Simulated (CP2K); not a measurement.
# Inner-shell spectrum of dimethyl disulfide, part 2 of 2

Aim: the absorption lines of gas-phase dimethyl disulfide (S L₂,₃ edge), atom by atom, and how they depend on functional, basis and the core-level correction.

CP2K 2026.2; core excitations of dimethyl disulfide by linear-response TDDFT with core-valence separation.

So far. Step 2 (Relaxing the start structure): The optimisation converged. Bond lengths (Å): C1–S2 1.825, S2–S3 2.038, S3–C4 1.825, C–H 1.096 to 1.100. Step 4 (GW2X correction, S L₂,₃ edge): The lowest line over the strength cut lies at 165.97 eV, against 162.83 eV (PBEh(45%), aug-cc-pVDZ).

### Step 5. Another functional, S L₂,₃ edge

Level of this step: core excitations by linear-response TDDFT with core-valence separation, all-electron GAPW, PBE0, spin-orbit coupling (CP2K).

Changed: functional from PBEh(45%) to PBE0.

run.inp reads:

```
&GLOBAL
  PROJECT mol
  RUN_TYPE ENERGY
  PRINT_LEVEL LOW
  PREFERRED_DIAG_LIBRARY SCALAPACK
&END GLOBAL
&FORCE_EVAL
  &DFT
    BASIS_SET_FILE_NAME EMSL_BASIS_SETS
    POTENTIAL_FILE_NAME POTENTIAL
    AUTO_BASIS RI_XAS MEDIUM
    CHARGE 0
    &MGRID
      CUTOFF 300
      REL_CUTOFF 50
      NGRIDS 5
    &END MGRID
    &QS
      METHOD GAPW
    &END QS
    &POISSON
      PERIODIC NONE
      PSOLVER WAVELET
    &END POISSON
    &SCF
      SCF_GUESS ATOMIC
      EPS_SCF 1.0E-07
      MAX_SCF 60
    &END SCF
    &RELATIVISTIC
      METHOD ZORA
      ZORA_TYPE MP
      TRANSFORMATION ATOM
    &END RELATIVISTIC
    &XC
      &XC_FUNCTIONAL
        &HYB_GGA_XC_PBEH
        &END HYB_GGA_XC_PBEH
      &END XC_FUNCTIONAL
      &HF
        FRACTION 0.25
        &MEMORY
          MAX_MEMORY 6000
        &END MEMORY
      &END HF
    &END XC
    &XAS_TDP
      &DONOR_STATES
        DEFINE_EXCITED BY_INDEX
        ATOM_LIST 2
        STATE_TYPES 2p
        N_SEARCH 12
        LOCALIZE
      &END DONOR_STATES
      TAMM_DANCOFF T
      N_EXCITED 16
      EXCITATIONS RCS_SINGLET
      EXCITATIONS RCS_TRIPLET
      SOC
      GRID S 150 200
      &KERNEL
        RI_REGION 3
        &XC_FUNCTIONAL
          &HYB_GGA_XC_PBEH
          &END HYB_GGA_XC_PBEH
        &END XC_FUNCTIONAL
        &EXACT_EXCHANGE
          FRACTION 0.25
        &END EXACT_EXCHANGE
      &END KERNEL
    &END XAS_TDP
    &LOCALIZE
    &END LOCALIZE
  &END DFT
  &SUBSYS
    &CELL
      ABC 14 14 14
      PERIODIC NONE
    &END CELL
    &TOPOLOGY
      &CENTER_COORDINATES
      &END CENTER_COORDINATES
    &END TOPOLOGY
    &COORD
      C     1.879381   -0.322000   -0.135883
      S     0.705397    0.421491   -1.318961
      S    -0.631311    1.413087   -0.142993
      C    -1.886061    0.153974    0.269886
      H     2.356798    0.452924    0.474147
      H     2.641277   -0.828171   -0.746126
      H     1.385259   -1.062809    0.503684
      H    -2.344480   -0.248179   -0.640445
      H    -2.650281    0.674779    0.864754
      H    -1.455979   -0.655097    0.871937
    &END COORD
    &KIND C
      BASIS_SET aug-cc-pVDZ
      POTENTIAL ALL
    &END KIND
    &KIND S
      BASIS_SET aug-cc-pVDZ
      POTENTIAL ALL
    &END KIND
    &KIND H
      BASIS_SET aug-cc-pVDZ
      POTENTIAL ALL
    &END KIND
  &END SUBSYS
&END FORCE_EVAL
```

Started as:

```
OMP_NUM_THREADS=4 cp2k.psmp -i run.inp -o run.out
```

Numbers of over 12 decimals in the logs are rounded to 6 here.

The program printed:

```text
 [... SCF ...]
 Total energy:                                              -878.953017
 [...]
  # Start of calculations for donor state of type 2p for atom   2 of kind S
    The following localized MO(s) have been associated with the donor state(s)
    based on the overlap with the components of a minimal STO basis:
                                             Spin   MO index     overlap(sum)
                                                1          7          1.54441
[...]
1        11      1.000
    Calculations done:
    First singlet XAS excitation energy (eV):                159.595720
    First triplet XAS excitation energy (eV):                159.398412
    First SOC XAS excitation energy (eV):                    159.050770
  !===========================================================================!
  !     End of TDDFPT driven X-rays absorption spectroscopy calculations      !
  !===========================================================================!
 ENERGY| Total FORCE_EVAL ( QS ) energy [hartree]           -878.953017
```

Wall time 45 s (4 threads of Arm Neoverse V1, shared host); peak memory 2 GiB.

The lowest line over the strength cut lies at 159.14 eV, against 162.83 eV (PBEh(45%), aug-cc-pVDZ).

### Step 6. Another basis, S L₂,₃ edge

Changed: basis from aug-cc-pVDZ to 6-31G*.

run.inp reads:

```
&GLOBAL
  PROJECT mol
  RUN_TYPE ENERGY
  PRINT_LEVEL LOW
  PREFERRED_DIAG_LIBRARY SCALAPACK
&END GLOBAL
&FORCE_EVAL
  &DFT
    BASIS_SET_FILE_NAME EMSL_BASIS_SETS
    POTENTIAL_FILE_NAME POTENTIAL
    AUTO_BASIS RI_XAS MEDIUM
    CHARGE 0
    &MGRID
      CUTOFF 300
      REL_CUTOFF 50
      NGRIDS 5
    &END MGRID
    &QS
      METHOD GAPW
    &END QS
    &POISSON
      PERIODIC NONE
      PSOLVER WAVELET
    &END POISSON
    &SCF
      SCF_GUESS ATOMIC
      EPS_SCF 1.0E-07
      MAX_SCF 60
    &END SCF
    &RELATIVISTIC
      METHOD ZORA
      ZORA_TYPE MP
      TRANSFORMATION ATOM
    &END RELATIVISTIC
    &XC
      &XC_FUNCTIONAL
        &HYB_GGA_XC_PBEH
          _BETA 0.45
        &END HYB_GGA_XC_PBEH
      &END XC_FUNCTIONAL
      &HF
        FRACTION 0.45
        &MEMORY
          MAX_MEMORY 6000
        &END MEMORY
      &END HF
    &END XC
    &XAS_TDP
      &DONOR_STATES
        DEFINE_EXCITED BY_INDEX
        ATOM_LIST 2
        STATE_TYPES 2p
        N_SEARCH 12
        LOCALIZE
      &END DONOR_STATES
      TAMM_DANCOFF T
      N_EXCITED 16
      EXCITATIONS RCS_SINGLET
      EXCITATIONS RCS_TRIPLET
      SOC
      GRID S 150 200
      &KERNEL
        RI_REGION 3
        &XC_FUNCTIONAL
          &HYB_GGA_XC_PBEH
            _BETA 0.45
          &END HYB_GGA_XC_PBEH
        &END XC_FUNCTIONAL
        &EXACT_EXCHANGE
          FRACTION 0.45
        &END EXACT_EXCHANGE
      &END KERNEL
    &END XAS_TDP
    &LOCALIZE
    &END LOCALIZE
  &END DFT
  &SUBSYS
    &CELL
      ABC 14 14 14
      PERIODIC NONE
    &END CELL
    &TOPOLOGY
      &CENTER_COORDINATES
      &END CENTER_COORDINATES
    &END TOPOLOGY
    &COORD
      C     1.879381   -0.322000   -0.135883
      S     0.705397    0.421491   -1.318961
      S    -0.631311    1.413087   -0.142993
      C    -1.886061    0.153974    0.269886
      H     2.356798    0.452924    0.474147
      H     2.641277   -0.828171   -0.746126
      H     1.385259   -1.062809    0.503684
      H    -2.344480   -0.248179   -0.640445
      H    -2.650281    0.674779    0.864754
      H    -1.455979   -0.655097    0.871937
    &END COORD
    &KIND C
      BASIS_SET 6-31G*
      POTENTIAL ALL
    &END KIND
    &KIND S
      BASIS_SET 6-31G*
      POTENTIAL ALL
    &END KIND
    &KIND H
      BASIS_SET 6-31G*
      POTENTIAL ALL
    &END KIND
  &END SUBSYS
&END FORCE_EVAL
```

The program printed:

```text
 [... SCF ...]
 Total energy:                                              -878.972169
 [...]
  # Start of calculations for donor state of type 2p for atom   2 of kind S
    The following localized MO(s) have been associated with the donor state(s)
    based on the overlap with the components of a minimal STO basis:
                                             Spin   MO index     overlap(sum)
                                                1          8          1.55061
[...]
1        12      1.000
    Calculations done:
    First singlet XAS excitation energy (eV):                162.911597
    First triplet XAS excitation energy (eV):                162.679317
    First SOC XAS excitation energy (eV):                    162.303187
  !===========================================================================!
  !     End of TDDFPT driven X-rays absorption spectroscopy calculations      !
  !===========================================================================!
 ENERGY| Total FORCE_EVAL ( QS ) energy [hartree]           -878.972169
```

The job ended after 32 s (4 threads; peak memory 1.7 GiB; 62 s of CPU time).

The lowest line over the strength cut lies at 162.36 eV, against 162.83 eV (PBEh(45%), aug-cc-pVDZ).

```
                           atom  energy (eV)  states  strength, one atom
S2 (bonded to C and S), 2 alike       162.36       1              0.0004
                                      162.50       1              0.0022
                                      162.53       1              0.0026
                                      163.58       1              0.0016
```

### Step 7. A changed run, S L₂,₃ edge

In this try the input is made faulty on purpose, to show what that does.

run.inp reads:

```
&GLOBAL
  PROJECT mol
  RUN_TYPE ENERGY
  PRINT_LEVEL LOW
  PREFERRED_DIAG_LIBRARY SCALAPACK
&END GLOBAL
&FORCE_EVAL
  &DFT
    BASIS_SET_FILE_NAME EMSL_BASIS_SETS
    POTENTIAL_FILE_NAME POTENTIAL
    AUTO_BASIS RI_XAS MEDIUM
    CHARGE 0
    &MGRID
      CUTOFF 300
      REL_CUTOFF 50
      NGRIDS 5
    &END MGRID
    &QS
      METHOD GAPW
    &END QS
    &POISSON
      PERIODIC NONE
      PSOLVER WAVELET
    &END POISSON
    &SCF
      SCF_GUESS RESTART
      EPS_SCF 1.0E-07
      MAX_SCF 60
    &END SCF
    &RELATIVISTIC
      METHOD ZORA
      ZORA_TYPE MP
      TRANSFORMATION ATOM
    &END RELATIVISTIC
    &XC
      &XC_FUNCTIONAL
        &HYB_GGA_XC_PBEH
          _BETA 0.45
        &END HYB_GGA_XC_PBEH
      &END XC_FUNCTIONAL
      &HF
        FRACTION 0.45
        &MEMORY
          MAX_MEMORY 6000
        &END MEMORY
      &END HF
    &END XC
    &XAS_TDP
      &DONOR_STATES
        DEFINE_EXCITED BY_INDEX
        ATOM_LIST 2
        STATE_TYPES 2p
        N_SEARCH 12
        LOCALIZE
      &END DONOR_STATES
      TAMM_DANCOFF T
      N_EXCITED 2
      EXCITATIONS RCS_SINGLET
      EXCITATIONS RCS_TRIPLET
      SOC
      GRID S 150 200
      &KERNEL
        RI_REGION 3
        &XC_FUNCTIONAL
          &HYB_GGA_XC_PBEH
            _BETA 0.45
          &END HYB_GGA_XC_PBEH
        &END XC_FUNCTIONAL
        &EXACT_EXCHANGE
          FRACTION 0.45
        &END EXACT_EXCHANGE
      &END KERNEL
    &END XAS_TDP
    &LOCALIZE
    &END LOCALIZE
  &END DFT
  &SUBSYS
    &CELL
      ABC 14 14 14
      PERIODIC NONE
    &END CELL
    &TOPOLOGY
      &CENTER_COORDINATES
      &END CENTER_COORDINATES
    &END TOPOLOGY
    &COORD
      C     1.879381   -0.322000   -0.135883
      S     0.705397    0.421491   -1.318961
      S    -0.631311    1.413087   -0.142993
      C    -1.886061    0.153974    0.269886
      H     2.356798    0.452924    0.474147
      H     2.641277   -0.828171   -0.746126
      H     1.385259   -1.062809    0.503684
      H    -2.344480   -0.248179   -0.640445
      H    -2.650281    0.674779    0.864754
      H    -1.455979   -0.655097    0.871937
    &END COORD
    &KIND C
      BASIS_SET aug-cc-pVDZ
      POTENTIAL ALL
    &END KIND
    &KIND S
      BASIS_SET aug-cc-pVDZ
      POTENTIAL ALL
    &END KIND
    &KIND H
      BASIS_SET aug-cc-pVDZ
      POTENTIAL ALL
    &END KIND
  &END SUBSYS
&END FORCE_EVAL
```

The program printed:

```text
 [... SCF ...]
 Total energy:                                              -879.021602
 [...]
  # Start of calculations for donor state of type 2p for atom   2 of kind S
    The following localized MO(s) have been associated with the donor state(s)
    based on the overlap with the components of a minimal STO basis:
                                             Spin   MO index     overlap(sum)
                                                1          7          1.54928
[...]
1        11      1.000
    Calculations done:
    First singlet XAS excitation energy (eV):                163.391966
    First triplet XAS excitation energy (eV):                163.155874
    First SOC XAS excitation energy (eV):                    162.781471
  !===========================================================================!
  !     End of TDDFPT driven X-rays absorption spectroscopy calculations      !
  !===========================================================================!
 ENERGY| Total FORCE_EVAL ( QS ) energy [hartree]           -879.021602
```

Elapsed: 15 s, on 4 threads; peak memory 2 GiB; 36 s of CPU time.

The input has a fault: far too few excited states. The lowest line over the strength cut lies at 162.83 eV, against 162.83 eV (PBEh(45%), aug-cc-pVDZ).

```
                           atom  energy (eV)  states  strength, one atom
S2 (bonded to C and S), 2 alike       162.83       1              0.0003
                                      162.98       1              0.0021
                                      163.01       1              0.0023
                                      164.06       1              0.0014
```

### Step 8. The S L₂,₃ edge level by level

```
           level  exact exchange (%)  S2 (eV)
            PBE0                  25    159.2
       PBEh(45%)                  45    163.0
PBEh(45%) + GW2X                  45    166.0
```

First maxima of the broadened partial spectra.

### Step 9. Outcome

```yaml
s_l_edge_leading_lines_pbeh_45_gw2x: S2 165.97 eV
```

What this shows: Lines are vertical, at one geometry, with no vibrational structure. GW2X ionisation energies and lines can be off by 1 to 2 eV either way, and a good line position may hide errors that cancel. Rydberg lines, and the discretised continuum above threshold, depend on the basis and the box.

[Banner, clock and machine lines of the logs are left out without a mark of their own.]

[Logs are printed without paths, hosts, clocks, repeated set-up lines and the standing remarks that a program may print on its own settings, such as how far it seeks lower states.]

[Hosts, paths, dates, database ids (printed as entryN), source tags and the programs' standing remarks are cut or masked in the printed files.]
